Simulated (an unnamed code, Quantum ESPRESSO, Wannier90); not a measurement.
# straight Pb chain, spacing 2.90 Å: Wannier functions and conductance, part 2 of 5

Wanted: localised orbitals and the quantum conductance of this wire: straight Pb chain, spacing 2.90 Å.

Quantum ESPRESSO 7.5 and Wannier90 3.1.0; plane-wave DFT, PBE, GBRV ultrasoft pseudopotentials; cross-check by the unnamed code with PAW datasets.

So far. Step 2 (Self-consistent run): The run needed 8 iterations to bring the estimated error under 1e-07 Ry. Step 3 (Full uniform mesh without symmetry, with …): The message: “c_bands (1): too many bands are not converged”. The eigensolver gave up on the fixed potential; another solver (cg) or fewer empty bands usually gets past it.

### 5. Neighbour list from wannier90 -pp

Level of this step: maximally localised Wannier functions and ballistic conductance; plane-wave DFT, PBE, GBRV ultrasoft pseudopotentials (Wannier90).

The .win file sets projections and windows: states in the frozen window are kept exactly, the outer window gives room to disentangle.

Contents of wan.win:

```
num_wann = 4
num_bands = 17
num_iter = 200
num_print_cycles = 20
conv_tol = 1e-8
conv_window = 5
guiding_centres = true
dis_num_iter = 1500
dis_conv_tol = 1e-8
dis_win_min = -12.6652
dis_win_max = 7.3348
dis_froz_max = -0.1652
search_shells = 120
fermi_energy = -1.6652

transport = true
transport_mode = bulk
one_dim_axis = z
dist_cutoff = 17.3
dist_cutoff_mode = one_dim
tran_win_min = -4.0
tran_win_max = 2.0
tran_energy_step = 0.02

bands_plot = true
bands_num_points = 96
begin kpoint_path
G 0.0 0.0 0.0 Z 0.0 0.0 0.5
end kpoint_path

begin projections
Pb:s;p
end projections

begin unit_cell_cart
ang
  8.0000000000 0.0000000000 0.0000000000
  0.0000000000 8.0000000000 0.0000000000
  0.0000000000 0.0000000000 2.9000000000
end unit_cell_cart

begin atoms_frac
  Pb 0.0000000000 0.0000000000 0.0000000000
end atoms_frac

mp_grid = 1 1 12
begin kpoints
  0.0 0.0 0.0000000000
  0.0 0.0 0.0833333333
  0.0 0.0 0.1666666667
  0.0 0.0 0.2500000000
  0.0 0.0 0.3333333333
  0.0 0.0 0.4166666667
  0.0 0.0 0.5000000000
  0.0 0.0 0.5833333333
  0.0 0.0 0.6666666667
  0.0 0.0 0.7500000000
  0.0 0.0 0.8333333333
  0.0 0.0 0.9166666667
end kpoints
```

On the command line:

```bash
> OMP_NUM_THREADS=1 wannier90.x -pp wan > wan.pp.log
```

What it wrote:

```text
+---------------------------------------------------+
             |                                                   |
             |                   WANNIER90                       |
             |                                                   |
             +---------------------------------------------------+
             |                                                   |
             |        Welcome to the Maximally-Localized         |
             |        Generalized Wannier Functions code         |
             |                             |
             |                                                   |
             |                                                   |
             |  Wannier90 Developer Group:                       |
             |    Giovanni Pizzi    (EPFL)                       |
             |    Valerio Vitale    (Cambridge)                  |
             |    David Vanderbilt  (Rutgers University)         |
             |    Nicola Marzari    (EPFL)                       |
             |    Ivo Souza         (Universidad del Pais Vasco) |
             |    Arash A. Mostofi  (Imperial College London)    |
             |    Jonathan R. Yates (University of Oxford)       |
             |                                                   |
             |  For the full list of Wannier90 3.x authors,      |
             |  please check the code documentation and the      |
             |  README on the GitHub page of the code            |
             |                                                   |
             |                                                   |
             |  Please cite                                      |
             |                                                   |
             |  [ref] "Wannier90 as a community code:            |
             |        new features and applications",            |
             |        G. Pizzi et al., J. Phys. Cond. Matt. 32,  |
             |        165902 (2020).                             |
             |            |
             |                                                   |
             |  in any publications arising from the use of      |
             |  this code. For the method please cite            |
             |                                                   |
             |  [ref] "Maximally Localized Generalised Wannier   |
             |         Functions for Composite Energy Bands"     |
             |         N. Marzari and D. Vanderbilt              |
             |         Phys. Rev. B 56 12847 (1997)              |
             |                                                   |
             |  [ref] "Maximally Localized Wannier Functions     |
             |         for Entangled Energy Bands"               |
             |         I. Souza, N. Marzari and D. Vanderbilt    |
             |         Phys. Rev. B 65 035109 (2001)             |
             |                                                   |
             |                                                   |
             | Copyright (c) 1996-2020                           |
             |        The Wannier90 Developer Group and          |
             |        individual contributors                    |
             |                                                   |
             |      Release: 3.1.0        5th March    2020      |
             |                                                   |
             | This program is free software; you can            |
             | redistribute it and/or modify it under the terms  |
             | of the GNU General Public License as published by |
             | the Free Software Foundation; either version 2 of |
             | the License, or (at your option) any later version|
             |                                                   |
             | This program is distributed in the hope that it   |
             | will be useful, but WITHOUT ANY WARRANTY; without |
             | even the implied warranty of MERCHANTABILITY or   |
             | FITNESS FOR A PARTICULAR PURPOSE. See the GNU     |
             | General Public License for more details.          |
             |                                                   |
             | You should have received a copy of the GNU General|
             | Public License along with this program; if not,   |
             | write to the Free Software Foundation, Inc.,      |
             | 675 Mass Ave, Cambridge, MA 02139, USA.           |
             |                                                   |
             +---------------------------------------------------+
             +---------------------------------------------------+

 ******************************************************************************
 * -> Using CODATA 2006 constant values                                       *
 *    (                      *
 * -> Using Bohr value from CODATA                                            *
 ******************************************************************************

 Running in serial (with parallel executable)

                                    ------
                                    SYSTEM
                                    ------

                              Lattice Vectors (Ang)
                    a_1     8.000000   0.000000   0.000000
                    a_2     0.000000   8.000000   0.000000
                    a_3     0.000000   0.000000   2.900000

                   Unit Cell Volume:     185.60000  (Ang^3)

                        Reciprocal-Space Vectors (Ang^-1)
                    b_1     0.785398   0.000000   0.000000
                    b_2     0.000000   0.785398   0.000000
                    b_3     0.000000   0.000000   2.166616

 *----------------------------------------------------------------------------*
 |   Site       Fractional Coordinate          Cartesian Coordinate (Ang)     |
 +----------------------------------------------------------------------------+
 | Pb   1   0.00000   0.00000   0.00000   |    0.00000   0.00000   0.00000    |
 *----------------------------------------------------------------------------*
                                ------------
                                K-POINT GRID
                                ------------

             Grid size =  1 x  1 x 12      Total points =   12

 *---------------------------------- MAIN ------------------------------------*
 |  Number of Wannier Functions               :                 4             |
 |  Number of Objective Wannier Functions     :                 4             |
[...]
|  Write on-site energies <0n|H|0n> to file  :                 F             |
 |  Use guiding centre to control phases      :                 T             |
 |  Use phases for initial projections        :                 F             |
 |  Iterations before starting guiding centres:                 0             |
 |  Iterations between using guiding centres  :                 1             |
 *----------------------------------------------------------------------------*
 *------------------------------- DISENTANGLE --------------------------------*
 |  Using band disentanglement                :                 T             |
 |  Total number of iterations                :              1500             |
 |  Mixing ratio                              :             0.500             |
 |  Convergence tolerence                     :         1.000E-08             |
 |  Convergence window                        :                 3             |
 *----------------------------------------------------------------------------*
 *-------------------------------- PLOTTING ----------------------------------*
 |  Plotting interpolated bandstructure       :                 T             |
 |   Number of K-path sections                :                 1             |
 |   Divisions along first K-path section     :                96             |
 |   Output format                            :           gnuplot             |
 |   Output mode                              :               s-k             |
 *----------------------------------------------------------------------------*
 |   K-space path sections:                                                   |
 |    From: G       0.000  0.000  0.000     To: Z       0.000  0.000  0.500   |
 *----------------------------------------------------------------------------*
 *------------------------------- TRANSPORT ----------------------------------*
 |  Transport mode                            :              bulk             |
 |   Hamiltonian from external files          :                 F             |
 |   System extended in                       :                 z             |
 |   Centre of the unit cell to which WF are translated (fract. coords):      |
 |                                       0.000000,    0.000000,    0.000000   |
 |  Fermi energy (eV)                         :            -1.665             |
 *----------------------------------------------------------------------------*

 *---------------------------------- K-MESH ----------------------------------*
 +----------------------------------------------------------------------------+
 |                    Distance to Nearest-Neighbour Shells                    |
 |                    ------------------------------------                    |
 |          Shell             Distance (Ang^-1)          Multiplicity         |
 |          -----             -----------------          ------------         |
 |             1                   0.180551                      2            |
 |             2                   0.361103                      2            |
 |             3                   0.541654                      2            |
 |             4                   0.722205                      2            |
 |             5                   0.785398                      4            |
 |             6                   0.805884                      8            |
 |             7                   0.864434                      8            |
 |             8                   0.902757                      2            |
 |             9                   0.954065                      8            |
 |            10                   1.066973                      8            |
 |            11                   1.083308                      2            |
 |            12                   1.110721                      4            |
 |            13                   1.125300                      8            |
 |            14                   1.167945                      8            |
 |            15                   1.196587                      8            |
 |            16                   1.235755                      8            |
[...]
|           113                   2.968422                      8            |
 |           114                   2.972208                     16            |
 |           115                   2.976031                      8            |
 |           116                   2.979808                      8            |
 |           117                   2.993683                      8            |
 |           118                   3.031932                     16            |
 |           119                   3.069372                      2            |
 |           120                   3.070567                     16            |
 +----------------------------------------------------------------------------+
 | The b-vectors are chosen automatically                                     |
 | The following shells are used:   1,  5                                     |
 +----------------------------------------------------------------------------+
 |                        Shell   # Nearest-Neighbours                        |
 |                        -----   --------------------                        |
 |                          1               2                                 |
 |                          5               4                                 |
 +----------------------------------------------------------------------------+
 | Completeness relation is fully satisfied [Eq. (B1), PRB 56, 12847 (1997)]  |
 +----------------------------------------------------------------------------+
 |                  b_k Vectors (Ang^-1) and Weights (Ang^2)                  |
 |                  ----------------------------------------                  |
 |            No.         b_k(x)      b_k(y)      b_k(z)        w_b           |
 |            ---        --------------------------------     --------        |
 |             1         0.000000    0.000000    0.180551    15.338001        |
 |             2         0.000000    0.000000   -0.180551    15.338001        |
 |             3         0.785398    0.000000    0.000000     0.810569        |
 |             4         0.000000    0.785398    0.000000     0.810569        |
 |             5         0.000000   -0.785398    0.000000     0.810569        |
 |             6        -0.785398    0.000000    0.000000     0.810569        |
 +----------------------------------------------------------------------------+
 |                           b_k Directions (Ang^-1)                          |
 |                           -----------------------                          |
 |            No.           x           y           z                         |
 |            ---        --------------------------------                     |
 |             1         0.000000    0.000000    0.180551                     |
 |             2         0.785398    0.000000    0.000000                     |
 |             3         0.000000    0.785398    0.000000                     |
 +----------------------------------------------------------------------------+

 *============================================================================*

 Starting a new Wannier90 calculation ...

 Exiting... wan.nnkp written.
```

Hardware: 1 MPI rank of Intel Xeon at 2.70GHz, shared host.

### 6. Overlaps and projections

pw2wannier90.x computes the overlaps between neighbouring k-points and the projections.

Contents of wan.p2w.in:

```
&inputpp
  prefix = 'nscf'
  outdir = './out'
  seedname = 'wan'
  write_mmn = .true.
  write_amn = .true.
  write_unk = .false.
/
```

On the command line:

```bash
> OMP_NUM_THREADS=1 mpirun -n 4 pw2wannier90.x -in wan.p2w.in > wan.p2w.out
```

What it wrote:

```text
[banner, memory and clock lines left out]
Program PW2WANNIER v.7.5 starts

          URL

     Reading nscf_save data

     ./out/nscf.save/

     IMPORTANT: XC functional enforced from input :
     Exchange-correlation= PBE
                           (   1   4   3   4   0   0   0)
     Any further DFT definition will be discarded
     Please, verify this is what you really want

     Check: negative core charge=   -0.000002

     negative rho (up, down):  1.667E-02 0.000E+00
     Reading collected, re-writing distributed wavefunctions

      Spin CASE ( default = unpolarized )

  Wannier mode is: standalone

  -----------------
  *** Reading nnkp
  -----------------

  Checking info from wannier.nnkp file

  - Real lattice is ok
  - Reciprocal lattice is ok
  - K-points are ok
  - Number of wannier functions is ok (  4)
  - All guiding functions are given

  Projections:
    0.000000    0.000000    0.000000  0  1  1    1.000000
    0.000000    0.000000    0.000000  1  1  1    1.000000
    0.000000    0.000000    0.000000  1  2  1    1.000000
    0.000000    0.000000    0.000000  1  3  1    1.000000

  Reading data about k-point neighbours

  All neighbours are found

  Opening pp-files

  *** Compute  A projections

  Number of local k points =       12
       1       2       3       4       5       6       7       8       9      10
      11      12
  AMN calculated

  ---------------
  *** Compute  M
  ---------------

  Number of local k points =       12
       1       2       3       4       5       6       7       8       9      10
      11      12
  MMN calculated

  *** Orbital terms are not computed

  *** SHC terms are not computed

  ----------------
  *** Write bands
  ----------------

  *** Plot info is not printed

  *** Parity info is not printed

  ------------
  *** Stop pp
  ------------

     Internal routines:
```

Hardware: 4 MPI ranks.

[end of part 2 of 5]

[Logs are printed without paths, hosts, clocks, repeated set-up lines and the standing remarks that a program may print on its own settings, such as how far it seeks lower states.]

[Hosts, paths, dates, database ids (printed as entryN), source tags and the programs' standing remarks are cut or masked in the printed files.]

[Maps of the electrostatic potential energy from the unnamed code leave out the sawtooth potential of an applied field or a dipole correction, so their vacuum need not be flat; planar profiles and work functions include it.]
